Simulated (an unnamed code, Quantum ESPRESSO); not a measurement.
# LiY (Pm-3m): what a setting does to the phonons

Which settings are enough for the phonons of LiY (Pm-3m)?

Method: DFT PBEsol, scalar-relativistic, plane waves, GBRV ultrasoft pseudopotentials, in Quantum ESPRESSO 7.5.

The structure was built from a prototype and need not be the compound's stable phase.

### 1. Starting point

Symmetry: Pm-3m, No. 221, cubic system. Conventional cell: a = 3.521 Å, b = 3.521 Å, c = 3.521 Å, α = 90.00°, β = 90.00°, γ = 90.00°. Y has 8 Li at 3.05 Å nearest. Li has 8 Y at 3.05 Å nearest. Farther neighbours are not listed.

Structure file:

```
CELL_PARAMETERS angstrom
3.52080 0.00000 0.00000
0.00000 3.52080 0.00000
0.00000 0.00000 3.52080
ATOMIC_POSITIONS crystal
Y 0.50000 0.50000 0.50000
Li 0.00000 0.00000 0.00000
```

### 2. A probe with smearing

A cheap run with smearing and empty bands tells whether the crystal has a gap, which decides between fixed occupations and smearing later on.

probe.in reads:

```
&CONTROL
  calculation = 'scf'
  prefix      = 'x'
  outdir      = './tmp'
  pseudo_dir  = './pseudo'
  tprnfor     = .true.
  tstress     = .true.
  verbosity   = 'high'
/
&SYSTEM
  ibrav       = 1
  celldm(1)   = 6.65334774
  nat         = 2
  ntyp        = 2
  ecutwfc     = 45.0
  ecutrho     = 270.0
  occupations = 'smearing'
  smearing    = 'gaussian'
  degauss     = 0.01
/
&ELECTRONS
  conv_thr         = 1.0d-07
  mixing_beta      = 0.7
  electron_maxstep = 100
/
ATOMIC_SPECIES
 Y      88.9058  Y.upf
 Li      6.9400  Li.upf
ATOMIC_POSITIONS crystal
 Y      0.500000000   0.500000000   0.500000000
 Li     0.000000000   0.000000000   0.000000000
K_POINTS automatic
 6 6 6 0 0 0
```

On the command line:

```
$ OMP_NUM_THREADS=1 mpirun -n 4 pw.x -nk 4 -in probe.in > probe.out
```

What it wrote:

```text
[banners, grids, parts of the stress and lines that vanish by symmetry left out]
Program PWSCF v.7.5
     bravais-lattice index     =            1
     lattice parameter (alat)  =       6.6533  a.u.
[...]
kinetic-energy cutoff     =      45.0000  Ry
     charge density cutoff     =     270.0000  Ry
     scf convergence threshold =      1.0E-07
[...]
Exchange-correlation= SLA  PW   PSX  PSC
                           (   1   4  10   8   0   0   0)
[...]
48 Sym. Ops., with inversion, found
[...]
(     0          1          0      )
                  (     0          0          1      )
[...]
(  0.0000000  1.0000000  0.0000000 )
                  (  0.0000000  0.0000000  1.0000000 )
[...]
(     0         -1          0      )
                  (     0          0          1      )
[...]
(  0.0000000 -1.0000000  0.0000000 )
[...]
(     0          0          1      )
                  (     1          0          0      )
[...]
( -1.0000000  0.0000000  0.0000000 )
                  (  0.0000000  1.0000000  0.0000000 )
[...]
number of k points=    20  Gaussian smearing, width (Ry)=  0.0100
[...]
End of self-consistent calculation
[...]
the Fermi energy is     7.8681 ev
!    total energy              =    -106.99729793 Ry
[...]
convergence has been achieved in   6 iterations
[...]
atom    1 type  1   force =     0.00000000    0.00000000    0.00000000
     atom    2 type  2   force =     0.00000000    0.00000000    0.00000000
[...]
Total force =     0.000000     Total SCF correction =     0.000000
[...]
total   stress  (Ry/bohr**3)                   (kbar)     P=       53.64
[...]
XML data file, charge density, pseudopotentials, collected wavefunctions

   JOB DONE.
```

Run time: 2.1 s. Hardware: 4 MPI ranks of Arm Neoverse V2, shared host; 8.2 s of CPU time.

Read from the output:

```
volume per atom   : 21.82 Å³
pressure          : 5.364 GPa
gap on the k-mesh : 0 eV
```

No gap opens on this mesh, so smearing is kept; the start stands at 5.4 GPa.

### 3. Relaxing the cell and atoms

Frequencies change by per cents with a per cent of volume, so the structure is first brought to rest at this level of theory.

relax.in reads:

```
&CONTROL
  calculation   = 'vc-relax'
  prefix        = 'x'
  outdir        = './tmp'
  pseudo_dir    = './pseudo'
  tprnfor       = .true.
  tstress       = .true.
  forc_conv_thr = 2.0d-05
  etot_conv_thr = 1.0d-07
  nstep         = 40
/
&SYSTEM
  ibrav       = 1
  celldm(1)   = 6.65334774
  nat         = 2
  ntyp        = 2
  ecutwfc     = 45.0
  ecutrho     = 270.0
  occupations = 'smearing'
  smearing    = 'mv'
  degauss     = 0.02
/
&ELECTRONS
  conv_thr         = 1.0d-11
  mixing_beta      = 0.7
  electron_maxstep = 100
/
&IONS
/
&CELL
  press_conv_thr = 0.1
/
ATOMIC_SPECIES
 Y      88.9058  Y.upf
 Li      6.9400  Li.upf
ATOMIC_POSITIONS crystal
 Y      0.500000000   0.500000000   0.500000000
 Li     0.000000000   0.000000000   0.000000000
K_POINTS automatic
 10 10 10 0 0 0
```

On the command line:

```
$ OMP_NUM_THREADS=1 mpirun -n 4 pw.x -nk 4 -in relax.in > relax.out
```

What it wrote:

```text
[banners, grids, parts of the stress and lines that vanish by symmetry left out]
[banner, memory and clock lines left out]
Program PWSCF v.7.5

[...]
kinetic-energy cutoff     =      45.0000  Ry
     charge density cutoff     =     270.0000  Ry
     scf convergence threshold =      1.0E-11
[...]
energy convergence thresh.=      1.0E-07
     force convergence thresh. =      2.0E-05
     press convergence thresh. =      1.0E-01
     Exchange-correlation= SLA  PW   PSX  PSC
                           (   1   4  10   8   0   0   0)
[...]
48 Sym. Ops., with inversion, found
[...]
number of k points=    56  Marzari-Vanderbilt smearing, width (Ry)=  0.0200
[...]
End of self-consistent calculation
[...]
the Fermi energy is     7.8674 ev
!    total energy              =    -106.99706197 Ry
[...]
convergence has been achieved in  10 iterations
[...]
atom    1 type  1   force =     0.00000000    0.00000000    0.00000000
     atom    2 type  2   force =     0.00000000    0.00000000    0.00000000
     Total force =     0.000000     Total SCF correction =     0.000000
[...]
total   stress  (Ry/bohr**3)                   (kbar)     P=       54.36
[...]
number of bfgs steps    =   0
[...]
CELL_PARAMETERS (alat=  6.65334774)
[...]
ATOMIC_POSITIONS (crystal)
Y                0.5000000000        0.5000000000        0.5000000000
Li               0.0000000000        0.0000000000        0.0000000000
[...]
New effective cutoffs (rho, wfc):  264.42   44.17
[...]
End of self-consistent calculation
[...]
the Fermi energy is     7.6045 ev
!    total energy              =    -106.99973018 Ry
[...]
convergence has been achieved in   7 iterations
[...]
atom    1 type  1   force =     0.00000000    0.00000000    0.00000000
     atom    2 type  2   force =     0.00000000    0.00000000    0.00000000
     Total force =     0.000000     Total SCF correction =     0.000000
[...]
total   stress  (Ry/bohr**3)                   (kbar)     P=       41.16
[...]
number of bfgs steps    =   1
[...]
CELL_PARAMETERS (alat=  6.65334774)
[...]
ATOMIC_POSITIONS (crystal)
Y                0.5000000000        0.5000000000        0.5000000000
Li               0.0000000000        0.0000000000        0.0000000000
[...]
New effective cutoffs (rho, wfc):  259.18   43.30
[...]
End of self-consistent calculation
[...]
the Fermi energy is     7.3258 ev
!    total energy              =    -107.00189139 Ry
[...]
convergence has been achieved in   8 iterations
[...]
atom    1 type  1   force =     0.00000000    0.00000000    0.00000000
     atom    2 type  2   force =     0.00000000    0.00000000    0.00000000
     Total force =     0.000000     Total SCF correction =     0.000000
[...]
total   stress  (Ry/bohr**3)                   (kbar)     P=       27.94
[...]
number of bfgs steps    =   2
[...]
CELL_PARAMETERS (alat=  6.65334774)
[...]
ATOMIC_POSITIONS (crystal)
[...]
New effective cutoffs (rho, wfc):  251.60   42.03
[...]
End of self-consistent calculation
[...]
the Fermi energy is     6.9266 ev
!    total energy              =    -107.00372168 Ry
[...]
convergence has been achieved in  10 iterations
[...]
atom    1 type  1   force =     0.00000000    0.00000000    0.00000000
     atom    2 type  2   force =     0.00000000    0.00000000    0.00000000
     Total force =     0.000000     Total SCF correction =     0.000000
[...]
total   stress  (Ry/bohr**3)                   (kbar)     P=       10.51
[...]
number of bfgs steps    =   3
[...]
CELL_PARAMETERS (alat=  6.65334774)
[...]
ATOMIC_POSITIONS (crystal)
[...]
New effective cutoffs (rho, wfc):  246.97   41.26
[...]
End of self-consistent calculation
[...]
the Fermi energy is     6.6848 ev
!    total energy              =    -107.00407144 Ry
[...]
convergence has been achieved in  10 iterations
[...]
atom    1 type  1   force =     0.00000000    0.00000000    0.00000000
     atom    2 type  2   force =     0.00000000    0.00000000    0.00000000
     Total force =     0.000000     Total SCF correction =     0.000000
[...]
total   stress  (Ry/bohr**3)                   (kbar)     P=        0.85
[...]
number of bfgs steps    =   4
[...]
CELL_PARAMETERS (alat=  6.65334774)
[...]
ATOMIC_POSITIONS (crystal)
[...]
New effective cutoffs (rho, wfc):  246.56   41.19
[...]
End of self-consistent calculation
[...]
the Fermi energy is     6.6634 ev
!    total energy              =    -107.00407396 Ry
[...]
convergence has been achieved in   8 iterations
[...]
atom    1 type  1   force =     0.00000000    0.00000000    0.00000000
     atom    2 type  2   force =     0.00000000    0.00000000    0.00000000
     Total force =     0.000000     Total SCF correction =     0.000000
[...]
total   stress  (Ry/bohr**3)                   (kbar)     P=        0.03
[...]
number of bfgs steps    =   5
[...]
CELL_PARAMETERS (alat=  6.65334774)
[...]
ATOMIC_POSITIONS (crystal)
[...]
New effective cutoffs (rho, wfc):  246.54   41.19
[...]
End of self-consistent calculation
[...]
the Fermi energy is     6.6626 ev
!    total energy              =    -107.00407397 Ry
[...]
convergence has been achieved in   5 iterations
[...]
atom    1 type  1   force =     0.00000000    0.00000000    0.00000000
     atom    2 type  2   force =     0.00000000    0.00000000    0.00000000
     Total force =     0.000000     Total SCF correction =     0.000000
[...]
total   stress  (Ry/bohr**3)                   (kbar)     P=       -0.00
[...]
bfgs converged in   7 scf cycles and   6 bfgs steps
[...]
End of BFGS Geometry Optimization
     Final enthalpy           =    -107.0040739660 Ry
     File ./tmp/x.bfgs deleted, as requested
[...]
CELL_PARAMETERS (alat=  6.65334774)
[...]
ATOMIC_POSITIONS (crystal)
Y                0.5000000000        0.5000000000        0.5000000000
Li               0.0000000000        0.0000000000        0.0000000000
[...]
Final scf calculation at the relaxed structure.
[...]
kinetic-energy cutoff     =      45.0000  Ry
     charge density cutoff     =     270.0000  Ry
     scf convergence threshold =      1.0E-13
[...]
press convergence thresh. =      1.0E-01
     Exchange-correlation= SLA  PW   PSX  PSC
                           (   1   4  10   8   0   0   0)
[...]
48 Sym. Ops., with inversion, found
[...]
number of k points=    56  Marzari-Vanderbilt smearing, width (Ry)=  0.0200
[...]
c_bands:  1 eigenvalues not converged
[...]
End of self-consistent calculation
[...]
the Fermi energy is     6.6619 ev
!    total energy              =    -107.00421931 Ry
[...]
convergence has been achieved in  11 iterations
[...]
atom    1 type  1   force =     0.00000000    0.00000000    0.00000000
     atom    2 type  2   force =     0.00000000    0.00000000    0.00000000
     Total force =     0.000000     Total SCF correction =     0.000000
[...]
total   stress  (Ry/bohr**3)                   (kbar)     P=        0.30
[...]
XML data file, charge density, pseudopotentials, collected wavefunctions
```

Wall time 29 s (4 MPI ranks).

The steps of the relaxation:

```csv
step,energy less that of the first step (eV),largest force (eV/Å),pressure (GPa),volume (Å³)
1,0.0000,0.0000,5.44,43.64
2,-0.0363,0.0000,4.12,44.86
3,-0.0657,0.0000,2.79,46.23
4,-0.0906,0.0000,1.05,48.34
5,-0.0954,0.0000,0.08,49.70
6,-0.0954,0.0000,0.00,49.83
7,-0.0954,0.0000,0.00,49.83
8,-0.0974,0.0000,0.03,49.83
```

| conventional cell, symmetrised | before | after | change |
| --- | --- | --- | --- |
| a (Å) | 3.521 | 3.680 | +4.5 % |
| b (Å) | 3.521 | 3.680 | +4.5 % |
| c (Å) | 3.521 | 3.680 | +4.5 % |
| volume (Å³/atom) | 21.82 | 24.92 | +14.2 % |

The relaxed structure:

```cif
data_structure
_symmetry_space_group_name_H-M 'P 1'
_symmetry_Int_Tables_number 1
_cell_length_a 3.6799
_cell_length_b 3.6799
_cell_length_c 3.6799
_cell_angle_alpha 90.000
_cell_angle_beta 90.000
_cell_angle_gamma 90.000
_cell_volume 49.83
loop_
_atom_site_label
_atom_site_type_symbol
_atom_site_fract_x
_atom_site_fract_y
_atom_site_fract_z
_atom_site_occupancy
Y1 Y 0.50000 0.50000 0.50000 1
Li2 Li 0.00000 0.00000 0.00000 1
```

The last row of the table of steps is pw.x's closing run on a basis chosen anew for the final cell, so its energy can jump.

This step gave:

| Quantity | Value |
| --- | --- |
| volume per atom | 24.92 Å³ |
| pressure | 0.03 GPa |

The volume changes by +14.2 % from the cell with which this run began.

### 4. Ground state

The response is built on this ground state, so it is converged far tighter than an energy would need. Smearing stays on, as the first look found no gap above 0.3 eV.

scf.in reads:

```
&CONTROL
  calculation = 'scf'
  prefix      = 'x'
  outdir      = './tmp'
  pseudo_dir  = './pseudo'
  tprnfor     = .true.
  tstress     = .true.
/
&SYSTEM
  ibrav       = 1
  celldm(1)   = 6.95406084
  nat         = 2
  ntyp        = 2
  ecutwfc     = 45.0
  ecutrho     = 270.0
  occupations = 'smearing'
  smearing    = 'mv'
  degauss     = 0.02
/
&ELECTRONS
  conv_thr         = 1.0d-12
  mixing_beta      = 0.7
  electron_maxstep = 100
/
ATOMIC_SPECIES
 Y      88.9058  Y.upf
 Li      6.9400  Li.upf
ATOMIC_POSITIONS crystal
 Y      0.500000000   0.500000000   0.500000000
 Li     0.000000000   0.000000000   0.000000000
K_POINTS automatic
 10 10 10 0 0 0
```

On the command line:

```
$ OMP_NUM_THREADS=1 mpirun -n 4 pw.x -nk 4 -in scf.in > scf.out
```

What it wrote:

```text
[banners, grids, parts of the stress and lines that vanish by symmetry left out]
[banner, memory and clock lines left out]
Program PWSCF v.7.5

[...]
kinetic-energy cutoff     =      45.0000  Ry
     charge density cutoff     =     270.0000  Ry
     scf convergence threshold =      1.0E-12
[...]
Exchange-correlation= SLA  PW   PSX  PSC
                           (   1   4  10   8   0   0   0)
[...]
48 Sym. Ops., with inversion, found
[...]
number of k points=    56  Marzari-Vanderbilt smearing, width (Ry)=  0.0200
[...]
End of self-consistent calculation
[...]
the Fermi energy is     6.6619 ev
!    total energy              =    -107.00421931 Ry
[...]
convergence has been achieved in  10 iterations
[...]
atom    1 type  1   force =     0.00000000    0.00000000    0.00000000
     atom    2 type  2   force =     0.00000000    0.00000000    0.00000000
     Total force =     0.000000     Total SCF correction =     0.000000
[...]
total   stress  (Ry/bohr**3)                   (kbar)     P=        0.30
[...]
XML data file, charge density, pseudopotentials, collected wavefunctions
```

Elapsed: 5.3 s, on 4 MPI ranks.

The cell stands at 0.03 GPa, close enough for phonons.

[end of part 1 of 4]

[Host names and launcher messages were left out of these logs when they were recorded.]

[Logs are printed without paths, hosts, clocks, repeated set-up lines and the standing remarks that a program may print on its own settings, such as how far it seeks lower states.]

[Hosts, paths, dates, database ids (printed as entryN), source tags and the programs' standing remarks are cut or masked in the printed files.]
